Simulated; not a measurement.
# Simulated STM of Pd(511), part 2 of 4

What would an STM show on Pd(511) at several biases?

Plane-wave DFT, PBE-D3(BJ), built-in PAW (the session's first sound run).

So far, work function, upper face (eV): step 2 (relaxing the slab) 5.00.

**3. Images and spectra**

This step: plane-wave DFT, PBE-D3(BJ), built-in PAW; Tersoff-Hamann images.

In the Tersoff-Hamann model the current follows the density of the states between the Fermi level and the bias, at the tip's place. That density is a faint tail, so the mesh is dense, empty bands are added and converged tightly, and narrow windows give the spectrum.

Contents of input.yaml:

```yaml
crystal:
  lattice:
    - [2.75064538, 0.0, 0.0]
    - [-1.37532269, 7.14638632, 0.0]
    - [0.0, 0.0, 24.4863084905]
  atoms:
    - { symbol: Pd, position: [0.555555555, 0.11111111, 0.3471327662] }
    - { symbol: Pd, position: [0.74074074, 0.48148148, 0.3777062129] }
    - { symbol: Pd, position: [0.925925925, 0.85185185, 0.4082796597] }
    - { symbol: Pd, position: [0.1111504111, 0.2226629533, 0.4393293644] }
    - { symbol: Pd, position: [0.2979960678, 0.5952288183, 0.4693340656] }
    - { symbol: Pd, position: [0.4841703612, 0.9674720236, 0.5016053182] }
    - { symbol: Pd, position: [0.6675443454, 0.3342028295, 0.5313864183] }
    - { symbol: Pd, position: [0.8544046378, 0.7067132034, 0.5602768121] }
    - { symbol: Pd, position: [0.0429733282, 0.084299635, 0.5962766156] }
    - { symbol: Pd, position: [0.2251703197, 0.4485803068, 0.6232561596] }
    - { symbol: Pd, position: [0.4075044514, 0.8129025099, 0.6509239334] }
kpoints:
  mp_grid: { grid: [22, 8, 1] }
hamiltonian:
  xc: pbe
  dispersion: d3bj
scf:
  occupations: { method: fermi_dirac, width: 0.05 }
  convergence: { dr2_threshold: 1.0e-09 }
  n_extra_bands: 23
efield:
  axis: 3
  dipole_correction: true
  ramp_position: 0.97
  ramp_width: 0.06
output:
  band_densities:
    - { e_range: [-0.2, 0] }
    - { e_range: [-0.7, 0] }
    - { e_range: [-1.5, 0] }
    - { e_range: [0, 0.2] }
    - { e_range: [0, 0.7] }
    - { e_range: [0, 1.5] }
    - { e_range: [-2.0, -1.8] }
    - { e_range: [-1.8, -1.6] }
    - { e_range: [-1.6, -1.4] }
    - { e_range: [-1.4, -1.2] }
    - { e_range: [-1.2, -1.0] }
    - { e_range: [-1.0, -0.8] }
    - { e_range: [-0.8, -0.6] }
    - { e_range: [-0.6, -0.4] }
    - { e_range: [-0.4, -0.2] }
    - { e_range: [0.2, 0.4] }
    - { e_range: [0.4, 0.6] }
    - { e_range: [0.6, 0.8] }
    - { e_range: [0.8, 1.0] }
    - { e_range: [1.0, 1.2] }
    - { e_range: [1.2, 1.4] }
    - { e_range: [1.4, 1.6] }
    - { e_range: [1.6, 1.8] }
    - { e_range: [1.8, 2.0] }
  band_residual_tolerance: 0.0001
  dos: { projected: true, e_range: [-5, 4] }
  write_potential: true
  write_density: true
  volumetric_format: npy
```

Launch:

```
dft run input.yaml --threads 4 --pin off --max-ram 6144MiB --backend cpu --events-out ev --progress --plain --runs-dir out
```

Numbers of over 12 decimals in the logs are rounded to 6 here.

What it wrote:

```text
[...]
Crystal: 11 atoms, lattice volume = 481.332 Å³
Basis set: ecut = 420 eV, 9431 PW (Γ)
Bands: 122, of which v1, the nominal top of the filled ones, is band 99 counted from 1 (98 counted from 0)
Symmetry: 1 space group operations
[...]
k-points: 90 of 176 (time reversal used)
[...]
SCF iter   1: F=—  HF=-76702.789197 eV  |F-HF|=—  |Δ(HF+E_count)|=         —  Δρ=9.74e-3  dr2=2.48e0  ethr=1.77e-3  p=-0.005 e·Å  D=-1.98e-3 V/Å  ΔV_dip=0.05 eV  dr2_dipole=2.39e-3  V_vac-E_F(+/−)=4.74/4.69 eV  ⟨swp⟩=8.3  Hψ=49211  notcnv=0  defer=467
[...]
SCF iter  16: F=-76702.713578 eV  HF=-76702.713578 eV  |F-HF|=1.46e-11  |Δ(HF+E_count)|=   1.11e-9  Δρ=2.12e-7  dr2=6.16e-10  ethr=1.00e-12  p=-0.004 e·Å  D=-1.62e-3 V/Å  ΔV_dip=0.04 eV  dr2_dipole=1.72e-11  V_vac-E_F(+/−)=5.01/4.97 eV  ⟨swp⟩=19.3  Hψ=45894  notcnv=0
SCF 1 converged in 16 iterations: F = -76702.713578 eV  dr2 = 6.16e-10
[...]
WARN: The output density's exchange-correlation potential varies sharply where the density is thin. Do not read a vacuum level from v_tot or v_xc, or from such a field of the output density. On a cell that repeats whose density bears no net charge and no dipole along the vacuum's axis use v_es (v_loc + v_h of the components); under efield.dipole_correction with no amplitude use v_es + v_field, which holds any externa [...]
SCF converged after 16 iterations
Free energy (F): -76702.713578 eV
[...]
Internal energy: -76702.504901 eV  (E = F + TS)
E sigma→0 (E₀):  -76702.609240 eV
Entropy (-TS):   -0.208677 eV (-18.971 meV/atom)
Fermi energy:    3.364296 eV
Dipole field:    D = -0.001619 V/Å  (p = -0.004306 e·Å, saw-weighted, corrected)
Work function:   Φ+ = 5.0113 eV   Φ− = 4.9717 eV
[...]
--- Band table (eV; the first three rows and the last of 90) ---
  k-point 0: bands = [... 95 lower, 2.9823, 3.0319, 3.0987, 3.2360, 3.3727, 3.3939, 3.4503, 3.4598, ... 19 higher]
  k-point 1: bands = [... 95 lower, 2.9819, 3.0243, 3.1482, 3.2340, 3.3569, 3.3923, 3.4226, 3.5284, ... 19 higher]
  k-point 2: bands = [... 95 lower, 3.0171, 3.0387, 3.0876, 3.2123, 3.2491, 3.3262, 3.3396, 3.4185, ... 19 higher]
  k-point 89: bands = [... 95 lower, 3.4569, 3.5454, 3.7261, 3.7814, 5.2064, 5.8077, 6.0191, 6.4307, ... 19 higher]
--- Band densities, each state counted as filled ---
  window                                       electrons  max residual (eV)  cut levels
  e_range: [-0.2, 0]                            5.284091             4.7e-6           0
  e_range: [-0.7, 0]                           18.681818             4.7e-6           0
  e_range: [-1.5, 0]                           38.352273             4.7e-6           0
  e_range: [0, 0.2]                             4.238636             2.1e-5           0
  e_range: [0, 0.7]                             6.465909             2.8e-5           0
  e_range: [0, 1.5]                             8.840909             4.3e-5           0
  e_range: [-2, -1.8]                           4.352273             2.2e-6           0
  e_range: [-1.8, -1.6]                         4.363636             2.3e-6           0
  e_range: [-1.6, -1.4]                         4.647727             2.3e-6           0
  e_range: [-1.4, -1.2]                         5.045455             2.5e-6           0
  e_range: [-1.2, -1]                           4.965909             2.1e-6           0
  e_range: [-1, -0.8]                           4.965909             2.4e-6           0
  e_range: [-0.8, -0.6]                         4.920455             2.5e-6           0
  e_range: [-0.6, -0.4]                         4.875000             2.3e-6           0
  e_range: [-0.4, -0.2]                         5.829545             2.2e-6           0
  e_range: [0.2, 0.4]                           1.386364             2.7e-5           0
  e_range: [0.4, 0.6]                           0.522727             2.3e-5           0
  e_range: [0.6, 0.8]                           0.500000             4.3e-5           0
  e_range: [0.8, 1]                             0.761364             3.0e-5           0
  e_range: [1, 1.2]                             0.477273             2.5e-5           0
  e_range: [1.2, 1.4]                           0.613636             4.2e-5           0
  e_range: [1.4, 1.6]                           0.625000             2.9e-5           0
  e_range: [1.6, 1.8]                           0.590909             3.2e-5           0
  e_range: [1.8, 2]                             0.704545             2.1e-5           0
```

It took 5.4 min on 4 threads of AMD EPYC 7R43, shared host; peak memory 5.2 GiB.

Numbers from this step:

| Property | Result |
| --- | --- |
| energy at zero smearing | -76702.6092 eV |
| work function, upper face | 5.011 eV |
| work function, lower face | 4.972 eV |
| dipole along the normal | -0.004306 e·Å |
| decay constant at -0.2 V | 1.222 Å⁻¹ |
| decay constant at -0.7 V | 1.259 Å⁻¹ |
| decay constant at -1.5 V | 1.285 Å⁻¹ |
| decay constant at +0.2 V | 1.189 Å⁻¹ |
| decay constant at +0.7 V | 1.168 Å⁻¹ |
| decay constant at +1.5 V | 1.068 Å⁻¹ |
| step between the vacuum levels | 0.03964 eV |

Tip height over the top atom over a1 and a2. Constant current at the density 2.677e-07 e/Å^3, sample bias +0.2 V.

Ten even steps from '_' (4.63 Å) to '@' (5.22 Å):
```
%%%%%%%%%%%%%%%%%%%%%%%%%%%%%%%%%%%%%%%%
@@@@@@@@@@@@@@@@@@@@@@@@@@@@@@@@@@@@@@@@
@@@@@@@@@@@@@@@@@@@@@@@@@@@@@@@@@@@@@@@@
@@@@@@@@@@@@@@@@@@@@@@@@@@@@@@@@@@@@@@@@
@@@@@@@@@@@@@@@@@@@@@@@@@@@@@@@@@@@@@@@@
@@@@@@@@@@@@@@@@@@@@@@@@@@@@@@@@@@@@@@@@
@@@@@@@@@@@@@@@@@@@@@@@@@@@@@@@@@@@@@@@@
%%%%%%%%%%%%%%%%%%%%%%%%%%%%%%%%%%%%%%%%
########################################
****************************************
++++++++++++++++++++++++++++++++++++++++
========================================
----------------------------------------
::::::::::::::::::::::::::::::::::::::::
........................................
________________________________________
________________________________________
________________________________________
________________________________________
........................................
::::::::::::::::::::::::::::::::::::::::
----------------------------------------
++++++++++++++++++++++++++++++++++++++++
****************************************
########################################
```
Columns: a1 from 0 to 0.95; rows upwards: a2 from 0 to 0.96.

Tip height over the top atom over a1 and a2. Constant current at the density 1.087e-04 e/Å^3, sample bias +0.7 V.

Ten even steps from '0' (2.42 Å) to '9' (3.32 Å):
```
77777788888888777777
88888888888888888888
99999999999999999999
99999999999999999999
99999999999999999999
99999999999999999999
99999999999999999999
88888888888888888888
77778888887777777777
66777777777666666666
56666666666555555555
45555555555444444444
44444444444433333334
33333333333333333333
22222222222222222222
11111111111111111111
11111111110000000011
00000000000000000000
00000000000000000000
00000000000000000000
00000011111111111100
22222222222222222222
33333333444444333333
55555555555555555555
66666666667666666666
```
Columns: a1 from 0 to 0.95; rows upwards: a2 from 0 to 0.96.

Tip height over the top atom over a1 and a2. Constant current at the density 3.403e-04 e/Å^3, sample bias +1.5 V.

Ten even steps from '_' (2.44 Å) to '@' (3.31 Å):
```
############%%%%%%%%%%%%%%%%############
%%%%%%%%%%%%%%%%%%%%%%%%%%%%%%%%%%%%%%%%
@@@@@@@@@@@@@@@@@@@@@@@@@@@@@@@@@@@@@@@@
@@@@@@@@@@@@@@@@@@@@@@@@@@@@@@@@@@@@@@@@
@@@@@@@@@@@@@@@@@@@@@@@@@@@@@@@@@@@@@@@@
@@@@@@@@@@@@@@@@@@@@@@@@@@@@@@@@@@@@@@@@
@@@@@@@@@@@@@@@@@@@@@@@@@@@@@@@@@@@@@@@@
%%%%%%%%%%%%%%%%%%%%%%%%%%%%%%%%%%%%%%%%
######%%%%%%%%%%%%%%%%##################
**######################****************
++********************++++++++++++++++++
++++++++++++++++++++++==================
========================--------------==
----------------------------------------
::::::::::::::::::::::::::::::::::::::::
........................................
................________________________
________________________________________
________________________________________
________________________________________
........................................
::::::::::::::::::::::::::::::::::::::::
--------------==================--------
++++++++++++++++++++++++++++++++++++++++
******************######****************
```
Columns: a1 from 0 to 0.95; rows upwards: a2 from 0 to 0.96.

Tip height over the top atom over a1 and a2. Constant current at the density 2.578e-07 e/Å^3, sample bias -0.2 V.

Ten even steps from '_' (4.58 Å) to '@' (5.23 Å):
```
%%%%%%%%%%%%%%%%%%%%%%%%%%%%%%%%%%%%%%%%
%%%%%%@@@@@@@@@@@@@@@@@@@@@@@@@@%%%%%%%%
@@@@@@@@@@@@@@@@@@@@@@@@@@@@@@@@@@@@@@@@
@@@@@@@@@@@@@@@@@@@@@@@@@@@@@@@@@@@@@@@@
@@@@@@@@@@@@@@@@@@@@@@@@@@@@@@@@@@@@@@@@
@@@@@@@@@@@@@@@@@@@@@@@@@@@@@@@@@@@@@@@@
@@@@@@@@@@@@@@@@@@@@@@@@@@@@@@@@@@@@@@@@
%%%%%%%%%%%%%%%%%%%%%%%%%%%%%%%%%%%%%%%%
%%%%%%%%%%%%%%%%%%%%%%%%%%%%%%%%%%%%%%%%
########################################
****************************************
++++++++++++++++++++++++++++++++++++++++
----==============----------------------
::::::::::::::::::::::::::::::::::::::::
........................................
________________________________________
________________________________________
________________________________________
________________________________________
________________................________
::::::::::::::::::::::::::::::::::::::::
----------------------------------------
========================================
****************************************
########################################
```
Columns: a1 from 0 to 0.95; rows upwards: a2 from 0 to 0.96.

Density over a1 and a2. Constant height 5 Å over the top atom, sample bias -1.5 V.

Ten even steps from '_' (0.51 × 1e-6 e/Å³) to '@' (2.07 × 1e-6 e/Å³):
```
****************************************
########################################
%%%%%%%%%%%%%%%%%%%%%%%%%%%%%%%%%%%%%%%%
@@@@@@@@@@@@@@@@@@@@@@@@@@@@@@@@@@@@@@@@
@@@@@@@@@@@@@@@@@@@@@@@@@@@@@@@@@@@@@@@@
@@@@@@@@@@@@@@@@@@@@@@@@@@@@@@@@@@@@@@@@
%%@@@@@@@@@@@@@@@@@@@@@@@@@@%%%%%%%%%%%%
%%%%%%%%%%%%%%%%%%%%%%%%%%%%%%%%%%%%%%%%
****####################****************
++++++++++++++++++++++++++++++++++++++++
========================================
----------------------------------------
::::::::::::::::::::::::::::::::::::::::
........................................
..................______________________
________________________________________
________________________________________
________________________________________
________________________________________
________________________________________
________________________________________
........................................
::::::::::::::::::::::::::::::::::::::::
----------------------------------------
==========++++++++++++++++++++++========
```
Columns: a1 from 0 to 0.95; rows upwards: a2 from 0 to 0.96.

Table of local density of states 4 A over the top atom by energy, zero at the Fermi level; values in e/(Å³ eV):

```tsv
energy (eV)	mean over the cell	over Pd (atom 11)
-1.90	1.9e-6	3.2e-6
-1.70	3.0e-6	4.9e-6
-1.50	4.1e-6	7.2e-6
-1.30	4.0e-6	6.8e-6
-1.10	4.3e-6	7.4e-6
-0.90	9.6e-6	1.9e-5
-0.70	1.5e-5	3.1e-5
-0.50	1.1e-5	2.2e-5
-0.30	1.6e-5	3.2e-5
-0.10	1.5e-5	3.1e-5
0.10	1.5e-5	2.9e-5
0.30	1.7e-5	3.0e-5
0.50	1.7e-5	3.2e-5
0.70	1.2e-5	2.1e-5
0.90	4.5e-5	7.7e-5
1.10	1.8e-5	3.1e-5
1.30	5.7e-5	9.7e-5
1.50	6.2e-5	1.0e-4
1.70	4.8e-5	7.7e-5
1.90	7.6e-5	1.3e-4
```

States from -1.5 to 0 eV. The planar mean of the window's density by height over the top atom:

```tsv
height over the top atom (Å)	planar mean of the window's density (e/Å³)
1.50	0.00947
1.75	0.00500
2.00	0.00261
2.25	0.00137
2.50	7.3e-4
2.75	3.8e-4
3.00	2.0e-4
3.25	1.1e-4
3.50	5.6e-5
3.75	3.0e-5
4.00	1.6e-5
4.25	8.2e-6
4.50	4.3e-6
4.75	2.3e-6
5.00	1.2e-6
5.25	6.3e-7
5.50	3.3e-7
5.75	1.7e-7
6.00	9.2e-8
6.25	4.9e-8
6.50	2.6e-8
6.75	1.4e-8
7.00	7.5e-9
```

Projected DOS per atom over height of the atomic layer and energy from the Fermi level. Layers: Pd Pd Pd Pd Pd Pd Pd Pd Pd Pd Pd from below.

Ten even steps from '0' (0.01 states/eV) to '9' (3.05 states/eV), each cell a mean:
```
00000000000
00000000000
00000000000
00000000000
00000000000
00000000000
00000000000
00000000000
00000000010
54555555545
87875866777
99655455689
98755565789
88545554688
97654444679
77767876776
66756766766
55555554656
35565346454
23686567643
12377877321
01246565210
```
Columns: height of the atomic layer (Å) from 8.5 to 15.9 (not evenly spaced); rows upwards: energy from the Fermi level (eV) from -4.97 to 3.92.

Band density in the ca plane at fractional y = 0.084, with atoms of Pd within 0.2 Å of it.

Ten steps, logarithmic in the rise over the least value, from '0' (0.00 Å⁻³) to '9' (0.28 Å⁻³), each cell a mean:
```
00000012344420134321111147998521000000000000
00000123578741122213432125776420000000000000
00000125799862001125653212333210000000000000
00000135899963000136764201111100000000000000
00000124789852011125543113443210000000000000
00000123567641123212322136786421000000000000
00000012233310134421110148998521000000000000
00000011111100234421000148998531000000000000
```
Columns run along c (16.0 Å, from fractional 0.20 to 0.86 of the cell), rows up along a (2.8 Å). Atoms in or near the plane, at fractional coordinates: Pd at (0.35, 0.56), Pd at (0.60, 0.04).

Band density in the ca plane at fractional y = 0.084, with atoms of Pd within 0.2 Å of it.

Values in units of 1e-1 Å⁻³, 5 rows by 16 columns, each cell a mean:
```
0.0 0.0 0.3 1.2 0.5 0.3 0.3 0.3 0.2 4.0 2.5 0.1 0.0 0.0 0.0 0.0
0.0 0.0 0.7 6.7 3.5 0.1 0.2 1.1 0.2 0.5 0.4 0.1 0.0 0.0 0.0 0.0
0.0 0.0 0.8 7.7 4.2 0.1 0.2 1.3 0.3 0.3 0.3 0.1 0.0 0.0 0.0 0.0
0.0 0.0 0.3 2.1 0.9 0.2 0.3 0.4 0.2 2.9 1.9 0.1 0.0 0.0 0.0 0.0
0.0 0.0 0.1 0.2 0.1 0.4 0.4 0.1 0.3 7.6 4.7 0.2 0.0 0.0 0.0 0.0
```
Columns run along c (16.0 Å, from fractional 0.20 to 0.86 of the cell), rows up along a (2.8 Å). Atoms in or near the plane, at fractional coordinates: Pd at (0.35, 0.56), Pd at (0.60, 0.04).

Band density in the ca plane at fractional y = 0.084, with atoms of Pd within 0.2 Å of it.

Ten steps, logarithmic in the rise over the least value, from '0' (0.0 Å⁻³) to '9' (2.3 Å⁻³), each cell a mean:
```
00000012344321133322221247887531000000000000
00000023577742122223432125665421000000000000
00000124799963111124553112333211000000000000
00000125799974101124553111222111000000000000
00000124789863111124543113443211000000000000
00000013567642123222332136776421000000000000
00000012343321234321211258998631000000000000
00000012222111234321110258999631000000000000
```
Columns run along c (16.0 Å, from fractional 0.20 to 0.86 of the cell), rows up along a (2.8 Å). Atoms in or near the plane, at fractional coordinates: Pd at (0.35, 0.56), Pd at (0.60, 0.04).

By hand: a state at energy E under a flat barrier decays with κ = 0.512 √(barrier in eV) Å⁻¹. For the window at +0.2 V the mean barrier is 5.01 − (+0.10) = 4.91 eV, so κ = 1.14 Å⁻¹ for states at the zone centre; the fit gives 1.19 Å⁻¹. It is larger, as for states with momentum along the surface, which decay faster.

Over the biases and setpoints the corrugation runs from 0.52 to 1.0 Å.

[end of part 2 of 4]

[Logs are printed without paths, hosts, clocks, repeated set-up lines and the standing remarks that a program may print on its own settings, such as how far it seeks lower states.]

[Hosts, paths, dates, database ids (printed as entryN), source tags and the programs' standing remarks are cut or masked in the printed files.]
